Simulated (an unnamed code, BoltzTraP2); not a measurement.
# Band extrema and thermoelectric coefficients of CdSiN2 (invented, CuAu-ordered zincblende type), part 2 of 3

Wanted: the gap, valleys, effective masses and constant-relaxation-time transport of CdSiN2 (invented, CuAu-ordered zincblende type).

unnamed code; DFT PBEsol, scalar-relativistic, plane waves, PAW.

So far, gap on the ground-state mesh (eV): step 3 (rough relaxation) 1.17.

### 4. Relaxation

Gaps and masses hang on the geometry, which is therefore relaxed at this level first.

input.yaml reads:

```yaml
crystal:
  lattice:
    - [3.0429218436, 0.0, 0.0]
    - [0.0, 3.0429218436, 0.0]
    - [0.0, 0.0, 5.0637359099]
  atoms:
    - { symbol: Cd, position: [0.0, 0.0, 0.0] }
    - { symbol: Si, position: [0.5, 0.5, 0.5] }
    - { symbol: "N", position: [0.0, 0.5, 0.3182019002] }
    - { symbol: "N", position: [0.5, 0.0, 0.6817980998] }
kpoints:
  mp_grid: { grid: [10, 10, 6] }
hamiltonian:
  xc: pbesol
scf:
  occupations: { method: gaussian, width: 0.02 }
output:
  forces: true
  stress: true
  eigenvalues: true
  write_density: true
  write_potential: true
  elf: true
  volumetric_format: npy
relax:
  adjacent_minimum: "off"
  f_tol: 0.005
  max_steps: 80
  cell: { stress_tol: 0.05 }
```

Run with:

```sh
$ dft run input.yaml --threads 2 --pin off --max-ram 5120MiB --backend cpu --events-out ev --progress --plain --runs-dir out
```

Numbers of over 12 decimals in the logs are rounded to 6 here.

The program printed:

```text
[...]
Crystal: 4 atoms, lattice volume = 46.887 Å³
Basis set: ecut = 420 eV, 897 PW (Γ), exchange–correlation on 48×48×72 points (8 copies of the dense FFT grid, shifted against one another)
Bands: 21, of which v1, the nominal top of the filled ones, is band 17 counted from 1 (16 counted from 0)
Symmetry: 8 space group operations
[...]
k-points: 84 of 600 (time reversal used)
[...]
SCF iter   1: F=—  HF=-9564.531971 eV  |F-HF|=—  |Δ(HF+E_count)|=         —  Δρ=1.15e-2  dr2=6.31e-2  ethr=1.77e-3  ⟨swp⟩=6.2  Hψ=9109  notcnv=0
[...]
SCF iter   6: F=-9564.515105 eV  HF=-9564.515105 eV  |F-HF|=1.52e-8  |Δ(HF+E_count)|=   6.48e-8  Δρ=4.80e-6  dr2=1.88e-8  ethr=2.94e-10  ⟨swp⟩=8.7  Hψ=11273  notcnv=0
SCF 1 converged in 6 iterations: F = -9564.515105 eV  dr2 = 1.88e-8
[...]
relax step   1: F+E_penalty+E_count = -9564.51510498 eV  Δ(F+E_penalty+E_count) = +0.000e0 eV  max|allowed force component| = 1.218e-2 eV/Å  Δτ_max = 0.0000 Å  P = -0.299 GPa  Ω = 46.887 Å³  (6 SCF iters, dr2 threshold 1.00e-7 eV, accepted)
Crystal: 4 atoms, lattice volume = 46.826 Å³
[...]
SCF iter   6: F=-9564.515512 eV  HF=-9564.515512 eV  |F-HF|=3.27e-11  |Δ(HF+E_count)|=  1.53e-10  Δρ=3.51e-7  dr2=3.66e-11  ethr=1.86e-12  ⟨swp⟩=4.1  Hψ=8689  notcnv=0
SCF 2 converged in 6 iterations: F = -9564.515512 eV  dr2 = 3.66e-11
relax step   2: F+E_penalty+E_count = -9564.51551196 eV  Δ(F+E_penalty+E_count) = -4.070e-4 eV  max|allowed force component| = 9.984e-5 eV/Å  Δτ_max = 0.0009 Å  P = -0.082 GPa  Ω = 46.826 Å³  energy of the carried Pulay correction = +1.585e-4 eV  (6 SCF iters, dr2 threshold 4.00e-7 eV, accepted)
Crystal: 4 atoms, lattice volume = 46.806 Å³
[...]
SCF iter   6: F=-9564.515590 eV  HF=-9564.515590 eV  |F-HF|=1.82e-12  |Δ(HF+E_count)|=  1.64e-11  Δρ=6.52e-8  dr2=1.09e-12  ethr=1.00e-12  ⟨swp⟩=4.6  Hψ=7536  notcnv=0
SCF 3 converged in 6 iterations: F = -9564.515590 eV  dr2 = 1.09e-12
relax step   3: F+E_penalty+E_count = -9564.51558951 eV  Δ(F+E_penalty+E_count) = -7.755e-5 eV  max|allowed force component| = 2.301e-4 eV/Å  Δτ_max = 0.0002 Å  P = -0.008 GPa  Ω = 46.806 Å³  energy of the carried Pulay correction = +2.119e-4 eV  (6 SCF iters, accepted)
[...]
SCF iter   1: F=—  HF=-9564.515399 eV  |F-HF|=—  |Δ(HF+E_count)|=         —  Δρ=1.79e-5  dr2=1.78e-8  ethr=1.80e-7  ⟨swp⟩=3.0  Hψ=13314  notcnv=0
eigensolver tolerance schedule: the retry pair's looser diagonalisation over-reported the residual by 3436.16 of it (diagonalisation noise at 0.25 of the residual, at the tolerance the schedule requests for it); recorded, not acted on — ethr = c·dr2/N_el stays at c = 1.0e-1
SCF iter   2: F=—  HF=-9564.515366 eV  |F-HF|=—  |Δ(HF+E_count)|=   3.40e-5  Δρ=8.69e-6  dr2=3.80e-9  ethr=5.24e-11  ⟨swp⟩=2.4  Hψ=3001  notcnv=0
[...]
SCF iter   8: F=-9564.515366 eV  HF=-9564.515366 eV  |F-HF|=1.82e-12  |Δ(HF+E_count)|=  1.82e-12  Δρ=7.52e-10  dr2=1.12e-16  ethr=1.00e-12  ⟨swp⟩=2.0  Hψ=4728  notcnv=0
SCF 4 converged in 8 iterations: F = -9564.515366 eV  dr2 = 1.12e-16
relax step   4: F+E_penalty+E_count = -9564.51536555 eV  Δ(F+E_penalty+E_count) = +2.240e-4 eV  max|allowed force component| = 2.238e-4 eV/Å  Δτ_max = 0.0000 Å  P = -0.016 GPa  Ω = 46.806 Å³  stress off target by 3.07e-2 GPa  SCF on the basis re-selected at this cell (its energy is not comparable with the rows above)  (8 SCF iters)
[...]
SCF converged after 8 iterations
Free energy (F): -9564.515366 eV
[...]
Internal energy: -9564.515366 eV  (E = F + TS)
E sigma→0 (E₀):  -9564.515366 eV
Fermi energy:    12.227131 eV
[...]
--- Forces (eV/Å), atoms counted from 1 ---
  atom   1  Cd     0.00000000    -0.00000000     0.00000000
  atom   2  Si    -0.00000000     0.00000000    -0.00000000
  atom   3  N     -0.00000000     0.00000000     0.00022376
  atom   4  N     -0.00000000    -0.00000000    -0.00022376
  max |Σ_I F_I| component: 4.37e-16 eV/Å
--- Stress (GPa, compression-positive) ---
       -0.008041       0.000000      -0.000000
        0.000000      -0.008041       0.000000
       -0.000000       0.000000      -0.030690
  P = ⅓ Tr σ = -0.0156 GPa (-0.156 kbar)
--- Band table (eV; the first three rows and the last of 84) ---
  k-point 0: bands = [... 13 lower, 7.6777, 9.1431, 11.6231, 11.6231, 12.8116, 15.9126, 17.9057, 22.3672]
  k-point 1: bands = [... 13 lower, 7.7676, 8.8659, 11.5096, 11.5096, 13.2439, 15.8175, 17.6964, 21.1261]
  k-point 2: bands = [... 13 lower, 7.9599, 8.2703, 11.2720, 11.2720, 14.2858, 15.6246, 16.9318, 20.0312]
  k-point 83: bands = [... 13 lower, 7.3472, 8.1839, 8.1839, 9.7562, 17.1585, 17.1585, 19.1640, 19.1640]
--- Relaxed structure (3 steps of the walk, 3 accepted, 1 SCFs on fresh bases) ---
[...]
cell:  # Å, volume = 46.8060 Å³
    - [3.037594, 0.0, 0]
    - [0.0, 3.037594, 0.0]
    - [0, 0.0, 5.072737]
  atoms:
    - { symbol: Cd, position: [0, 0.0, 0.0] }
    - { symbol: Si, position: [0.500000, 0.500000, 0.5] }
    - { symbol: N, position: [0, 0.500000, 0.317981] }
    - { symbol: N, position: [0.500000, 0.0, 0.682019] }
```

Run time: 16 s. Hardware: 2 threads of Arm Neoverse V2, shared host; peak memory 0.41 GiB; 31 s of CPU time.

Relaxation path:

```tsv
step	energy less that of the first step (eV)	largest force component (eV/Å)	pressure (GPa)	volume (Å³)
1	0.0000	0.0122	-0.30	46.89
2	-0.0004	0.0001	-0.08	46.83
3	-0.0005	0.0002	-0.01	46.81
4*	-0.0003	0.0002	-0.02	46.81
```

Relaxation steps marked * repeat the geometry before them on a plane-wave basis chosen anew for their cell, so energy and pressure can jump there.

Forces are held to the 8 operations that the run works with; a distortion that breaks them can't arise in this run.

```tsv
conventional cell, symmetrised	before	after	change
a (Å)	3.043	3.038	-0.2 %
b (Å)	3.043	3.038	-0.2 %
c (Å)	5.064	5.073	+0.2 %
volume (Å³/atom)	11.72	11.70	-0.2 %
```

Final coordinates:

```xyz
4
Lattice="3.0376 0.0000 0.0000 0.0000 3.0376 0.0000 0.0000 0.0000 5.0727" Properties=species:S:1:pos:R:3 pbc="T T T"
Cd    0.0000    0.0000    0.0000
Si    1.5188    1.5188    2.5364
N     0.0000    1.5188    1.6130
N     1.5188    0.0000    3.4597
```

This step gave:

```
free energy                         : -9564.5154 eV
pressure                            : -0.01559 GPa
energy per atom                     : -2391.1288 eV
volume per atom                     : 11.70 Å³
gap on the ground-state mesh        : 1.169 eV
direct gap on the ground-state mesh : 1.189 eV
```

Electrostatic potential energy in the ac plane at fractional y = 0.000, with atoms of Cd and N within 0.2 Å of it. With pseudopotentials it is smooth inside the atoms' cores, unlike the true potential.

Ten even steps from '0' (-39 eV) to '9' (17 eV):
```
2344568999865443
3445578999875544
4455688999886554
5567889888988765
7778887656788877
8899974212479998
9999851000158999
9999840000048999
9999840000048999
9999962000269999
9999986434689999
9999998777899999
9999999999999999
9999999999999999
9999999999999999
9999999999999999
9999999999999999
9999999999999999
9999999999999999
8899999999999998
7778899999998877
5566889999988665
4455688999886554
3445578999875544
2344568898865443
2234568898865432
```
Columns run along a (3.0 Å; values clipped at the 3rd and 97th percentile), rows up along c (5.1 Å). Atoms in or near the plane, at fractional coordinates: Cd at (0.00, 0.00), N at (0.50, 0.68).

ELF in the ac plane at fractional y = 0.000, with atoms of Cd and N within 0.2 Å of it. It is the smooth field of the valence electrons, not physical close to the nuclei.

Ten even steps from '0' (0.01) to '9' (0.92):
```
9875321111123578
7754211232112457
5543112454211345
3321136787631123
2111378888873111
1113788878887311
1126898424898621
0137896101698731
0137886202688731
0026887545788620
0014688878886410
0002467888764200
0001246676642100
0000123444321000
0000001222100000
0000000111000000
0000000000000000
0000000000000000
1111000000000111
1111110000011111
2211111000111112
3332211101112233
5544321101123445
7654321101123456
9865431111134568
9975421111124579
```
Columns run along a (3.0 Å), rows up along c (5.1 Å). Atoms in or near the plane, at fractional coordinates: Cd at (0.00, 0.00), N at (0.50, 0.68).

Valence density in the ac plane at fractional y = 0.000, with atoms of Cd and N within 0.2 Å of it. It is the smooth field of the valence electrons, not physical close to the nuclei.

Ten steps, logarithmic in the rise over the least value, from '0' (0 e/Å³) to '9' (27 e/Å³):
```
9986421000124689
8875321111123578
6654221111122456
4432222222222234
2222223333322222
1111234454432111
0011245555542110
0011345555543110
0001245555542100
0001234555432100
0001123444321100
0000122333221000
0000011222110000
0000001111100000
0000000000000000
0000000000000000
0000000000000000
0000000000000000
0000000000000000
1110000000000011
2211000000000112
4432110000011234
6654210000012456
8875321000123578
9986421000124689
9987421000124789
```
Columns run along a (3.0 Å), rows up along c (5.1 Å). Atoms in or near the plane, at fractional coordinates: Cd at (0.00, 0.00), N at (0.50, 0.68).

### 5. Tighter thresholds

The runs that follow take small differences, which need a base closer to rest than an ordinary relaxation gives.

input.yaml reads:

```yaml
crystal:
  lattice:
    - [3.0375942773, 0.0, 0.0]
    - [0.0, 3.0375942773, 0.0]
    - [0.0, 0.0, 5.0727373573]
  atoms:
    - { symbol: Cd, position: [0.0, 0.0, 0.0] }
    - { symbol: Si, position: [0.5, 0.5, 0.5] }
    - { symbol: "N", position: [0.0, 0.5, 0.3179808497] }
    - { symbol: "N", position: [0.5, 0.0, 0.6820191503] }
kpoints:
  mp_grid: { grid: [10, 10, 6] }
hamiltonian:
  xc: pbesol
scf:
  occupations: { method: fixed }
output:
  forces: true
  stress: true
  eigenvalues: true
relax:
  adjacent_minimum: "off"
  f_tol: 0.001
  max_steps: 60
  cell: { stress_tol: 0.01 }
```

The program printed:

```text
[...]
Crystal: 4 atoms, lattice volume = 46.806 Å³
Basis set: ecut = 420 eV, 897 PW (Γ), exchange–correlation on 48×48×72 points (8 copies of the dense FFT grid, shifted against one another)
Bands: 21, of which v1, the nominal top of the filled ones, is band 17 counted from 1 (16 counted from 0)
Symmetry: 8 space group operations
[...]
k-points: 84 of 600 (time reversal used)
[...]
--- Relaxed structure (2 steps of the walk, 2 accepted, 1 SCFs on fresh bases) ---
[...]
cell:  # Å, volume = 46.8031 Å³
    - [3.037638, 0, 0]
    - [0, 3.037638, 0.0]
    - [0, 0.0, 5.072272]
  atoms:
    - { symbol: Cd, position: [0, 0, 0.0] }
    - { symbol: Si, position: [0.5, 0.5, 0.5] }
    - { symbol: N, position: [0, 0.5, 0.317977] }
    - { symbol: N, position: [0.5, 0, 0.682023] }
[key lines of the parts left out:]
SCF converged after 6 iterations
Free energy (F): -9564.515361 eV
Fermi energy:    11.643219 eV
P = ⅓ Tr σ = -0.0031 GPa (-0.031 kbar)
```

Run time: 11 s. Hardware: 2 threads; peak memory 0.4 GiB; 21 s of CPU time.

Little changed from the start: no atom moved by 0.005 Å and no cell edge by 0.1 %.

This step gave:

```yaml
pressure: -0.003122 GPa
gap_on_the_ground_state_mesh: 1.170 eV
```

### 6. Band mesh and path

Transport needs the bands over the whole zone. They are solved at fixed density on 18×18×12 points, with empty bands.

input.yaml reads:

```yaml
crystal:
  lattice:
    - [3.037637888, 0.0, 0.0]
    - [0.0, 3.037637888, 0.0]
    - [0.0, 0.0, 5.072272005]
  atoms:
    - { symbol: Cd, position: [0.0, 0.0, 0.0] }
    - { symbol: Si, position: [0.5, 0.5, 0.5] }
    - { symbol: "N", position: [0.0, 0.5, 0.3179772032] }
    - { symbol: "N", position: [0.5, 0.0, 0.6820227968] }
kpoints:
  mp_grid: { grid: [10, 10, 6] }
  band_path:
    path:
      - [[0.0, 0.0, 0.0], [0.0, 0.5, 0.0], [0.5, 0.5, 0.0], [0.0, 0.0, 0.0], [0.0, 0.0, 0.5], [0.0, 0.5, 0.5], [0.5, 0.5, 0.5], [0.0, 0.0, 0.5]]
      - [[0.0, 0.5, 0.0], [0.0, 0.5, 0.5]]
      - [[0.5, 0.5, 0.0], [0.5, 0.5, 0.5]]
    npoints: 8
hamiltonian:
  xc: pbesol
scf:
  occupations: { method: gaussian, width: 0.01 }
  n_extra_bands: 10
output:
  eigenvalues: true
  boltztrap: { nscf_kmesh: [18, 18, 12] }
checkpoint:
  read: start.run
  write: ck
  compress: false
  write_wavefunctions: false
  write_every: 100000
```

The program printed:

```text
Warning: checkpoint.read: basis.xc_grid differs: saved 2, current 1 (points along each axis for each point of the dense box; where the key is left out runs that use forces, runs that use the stress, dielectric runs by a finite field, finite-displacement phonons, runs of phonons.displacement_patterns under a GGA or a meta-GGA, phonons by method: dfpt, dielectric runs by the response, runs on support functions, runs on [...]
[...]
Crystal: 4 atoms, lattice volume = 46.803 Å³
Basis set: ecut = 420 eV, 897 PW (Γ)
Bands: 27, of which v1, the nominal top of the filled ones, is band 17 counted from 1 (16 counted from 0)
Symmetry: 8 space group operations
[...]
k-points: 84 of 600 (time reversal used)
[...]
SCF iter   6: F=-9564.515358 eV  HF=-9564.515358 eV  |F-HF|=1.82e-12  |Δ(HF+E_count)|=    0.00e0  Δρ=9.90e-10  dr2=2.31e-16  ethr=1.00e-12  ⟨swp⟩=1.0  Hψ=4872  notcnv=0
SCF 1 converged in 6 iterations: F = -9564.515358 eV  dr2 = 2.31e-16
[...]
NSCF: frozen V_eff on 75 k-points
[...]
SCF converged after 6 iterations
Free energy (F): -9564.515358 eV
[...]
Internal energy: -9564.515358 eV  (E = F + TS)
E sigma→0 (E₀):  -9564.515358 eV
Fermi energy:    12.228166 eV
[...]
--- Band table (eV; the first three rows and the last of 84) ---
  k-point 0: bands = [... 13 lower, 7.6781, 9.1442, 11.6241, 11.6241, 12.8131, 15.9137, 17.9067, 22.3686, ... 6 higher]
  k-point 1: bands = [... 13 lower, 7.7681, 8.8670, 11.5106, 11.5106, 13.2454, 15.8186, 17.6975, 21.1277, ... 6 higher]
  k-point 2: bands = [... 13 lower, 7.9604, 8.2717, 11.2729, 11.2729, 14.2874, 15.6256, 16.9333, 20.0322, ... 6 higher]
  k-point 83: bands = [... 13 lower, 7.3478, 8.1846, 8.1846, 9.7569, 17.1601, 17.1601, 19.1665, 19.1665, ... 6 higher]
```

It took 19 s on 2 threads; peak memory 0.45 GiB; 38 s of CPU time.

Electronic bands along the path, in eV, zero at the Fermi level of the run; v1 is the highest filled band, c1 the lowest empty one:

```tsv
point	v4	v3	v2	v1	c1	c2	c3
Γ	-4.55	-3.08	-0.60	-0.60	0.58	3.69	5.68
halfway	-4.18	-3.69	-1.69	-0.63	2.40	3.83	6.74
X	-3.89	-3.77	-3.71	-0.70	3.56	4.72	4.77
halfway	-4.56	-3.81	-3.40	-1.78	2.83	3.78	7.55
M	-4.38	-3.07	-3.07	-2.30	2.23	2.23	6.05
halfway	-5.41	-3.07	-3.00	-1.06	2.63	5.08	7.43
Γ	-4.55	-3.08	-0.60	-0.60	0.58	3.69	5.68
halfway	-4.37	-3.64	-0.83	-0.83	1.49	3.49	5.17
Z	-4.16	-4.16	-1.08	-1.08	3.13	3.41	3.57
halfway	-3.99	-3.22	-2.07	-0.83	2.84	4.16	6.10
R	-3.79	-2.44	-1.97	-0.58	2.65	3.47	5.56
halfway	-5.42	-3.23	-2.79	-1.10	4.07	4.63	5.94
A	-4.88	-4.04	-4.04	-2.47	4.93	4.93	6.94
halfway	-3.87	-3.80	-2.74	-0.69	3.14	5.50	6.13
Z	-4.16	-4.16	-1.08	-1.08	3.13	3.41	3.57
jump to X	-3.89	-3.77	-3.71	-0.70	3.56	4.72	4.77
halfway	-3.78	-3.10	-2.81	-0.64	3.10	4.16	5.10
R	-3.79	-2.44	-1.97	-0.58	2.65	3.47	5.56
jump to M	-4.38	-3.07	-3.07	-2.30	2.23	2.23	6.05
halfway	-4.62	-3.58	-3.58	-2.40	3.30	3.30	6.88
A	-4.88	-4.04	-4.04	-2.47	4.93	4.93	6.94
```

The electronic bands as a text plot (rows in eV, shown from -6.7 to 3.6 only):

```
    3.4 |    +++++ +    +       ++++     +               ++ +
    2.9 |         + +             +++++   ++        +++++  +  +
    2.5 |   +      +++ + +++           +++                  ++
    2.1 |  +         ++++        +
    1.6 |                   +
    1.2 | +                  ++ +
    0.8 |+                     +
    0.4 |
   -0.1 |
   -0.5 |*******             ***        ***         *    ****
   -0.9 |*      **        ***** ********   **      * ****
   -1.3 | **             *         **        *    *     *
   -1.8 |   *     *     *   *        *   *    *       **
   -2.2 |          *****              *** **   * *          ***
   -2.6 |    *             ****         ** **   *   **     **  **
   -3.1 |***  *    ***** **    *      **    **     *      *  *
   -3.5 |   *     * *   **      *    *       **   *  *   **   *
   -3.9 |    *******             * ********   ***************  **
   -4.3 |**** *  * ******      *****       *       *         **
   -4.8 |*   *    *      *   **     **         ****     *      **
   -5.2 | *  **  ***      * *         **     ****     **       **
   -5.6 |      **   ********                ***  *       **  **
   -6.1 |  **                           ****      *  *     **
   -6.5 |                                          **
         Γ     X     M         Γ   Z     R      A       Z|X R|M A
```

On this path the gap is indirect, 1.17 eV, with the valence top at R and the conduction bottom at Γ. The least direct gap is 1.19 eV.

### 7. Curvature at the band edges

Central differences along 13 directions give the curvature at each extremum. Two step lengths are used, which the caption names.

input.yaml, the sections that differ from step 6:

```yaml
kpoints:
  mp_grid: { grid: [10, 10, 6] }
output:
  eigenvalues: true
  eigenstates:
    kpoints:
      - [0.0, 0.0, 0.0]
      - [0.003867641, 0.0, 0.0]
      - [0.0, 0.003867641, 0.0]
      - [0.0, 0.0, 0.006458217]
      - [0.002734835, 0.002734835, 0.0]
      - [0.002734835, -0.002734835, 0.0]
      - [0.002734835, 0.0, 0.004566649]
      - [0.002734835, 0.0, -0.004566649]
      [... 151 more points cut here ...]
# crystal, hamiltonian, scf, checkpoint: as in step 6
```

The program printed:

```text
[...]
Crystal: 4 atoms, lattice volume = 46.803 Å³
Basis set: ecut = 420 eV, 897 PW (Γ)
Bands: 27, of which v1, the nominal top of the filled ones, is band 17 counted from 1 (16 counted from 0)
Symmetry: 8 space group operations
[...]
k-points: 84 of 600 (time reversal used)
[...]
SCF iter   6: F=-9564.515358 eV  HF=-9564.515358 eV  |F-HF|=1.82e-12  |Δ(HF+E_count)|=    0.00e0  Δρ=9.90e-10  dr2=2.31e-16  ethr=1.00e-12  ⟨swp⟩=1.0  Hψ=4872  notcnv=0
SCF 1 converged in 6 iterations: F = -9564.515358 eV  dr2 = 2.31e-16
[...]
SCF converged after 6 iterations
Free energy (F): -9564.515358 eV
[...]
Internal energy: -9564.515358 eV  (E = F + TS)
E sigma→0 (E₀):  -9564.515358 eV
Fermi energy:    12.228166 eV
[...]
--- Band table (eV; the first three rows and the last of 84) ---
  k-point 0: bands = [... 13 lower, 7.6781, 9.1442, 11.6241, 11.6241, 12.8131, 15.9137, 17.9067, 22.3686, ... 6 higher]
  k-point 1: bands = [... 13 lower, 7.7681, 8.8670, 11.5106, 11.5106, 13.2454, 15.8186, 17.6975, 21.1277, ... 6 higher]
  k-point 2: bands = [... 13 lower, 7.9604, 8.2717, 11.2729, 11.2729, 14.2874, 15.6256, 16.9333, 20.0322, ... 6 higher]
  k-point 83: bands = [... 13 lower, 7.3478, 8.1846, 8.1846, 9.7569, 17.1601, 17.1601, 19.1665, 19.1665, ... 6 higher]
```

Wall time 10 s (2 threads); peak memory 0.39 GiB.

This step gave:

* gap: 1.170 eV
* least direct gap at the extrema: 1.189 eV

Principal masses from central differences at 0.008 and 0.03 1/Å; none where several bands meet, where no mass tensor could be fitted or where the gap at the point is too small for a parabola. Band extrema:

```tsv
band	point	k1	k2	k3	valleys in the zone	degeneracy	E - E_VBM (eV)	direct gap there (eV)	m1 (m_e)	m2 (m_e)	m3 (m_e)	DOS mass of one valley (m_e)	conductivity mass (m_e)	non-parabolicity (1/eV)
conduction	Γ	0	0	0	1	1	1.17	1.189	0.178	0.178	0.348	0.223	0.213	-
valence	R	0	-0.5	-0.5	2	1	0	3.229	0.973	3.56	4.98	2.58	1.99	-
valence	Γ	0	0	0	1	2	-0.0192	1.189	-	-	-	-	-	-
```

Cartesian directions of the cell. Directional masses, by row:

```tsv
band	point	branch from the edge	offset from the edge (eV)	m along 100 (m_e)	m along 010 (m_e)	m along 001 (m_e)	m along 110 (m_e)	m along 101 (m_e)	m along 011 (m_e)	m along 111 (m_e)
conduction	Γ	1	0	0.178	0.178	0.348	0.178	0.236	0.236	0.213
valence	R	1	0	0.97	3.48	5.05	1.54	1.62	4.13	1.99
valence	Γ	1	0	-	-	1.34	2.46	2.64	2.64	1.92
valence	Γ	2	0	0.179	0.179	1.34	0.191	0.315	0.315	0.267
```

Band alignment, in eV, zero at the valence-band maximum:

```tsv
	energy (eV)
conduction Γ	1.17
valence R	0.00
valence Γ	-0.02
valence Γ	-0.02
```

The refined gap is 1.170 eV, within a few meV of the value on the ground-state mesh.

(Part 2 of 3 ends here.)

[Launcher and loader lines and one remark on files are left out of these logs.]

[Logs are printed without paths, hosts, clocks, repeated set-up lines and the standing remarks that a program may print on its own settings, such as how far it seeks lower states.]

[Hosts, paths, dates, database ids (printed as entryN), source tags and the programs' standing remarks are cut or masked in the printed files.]
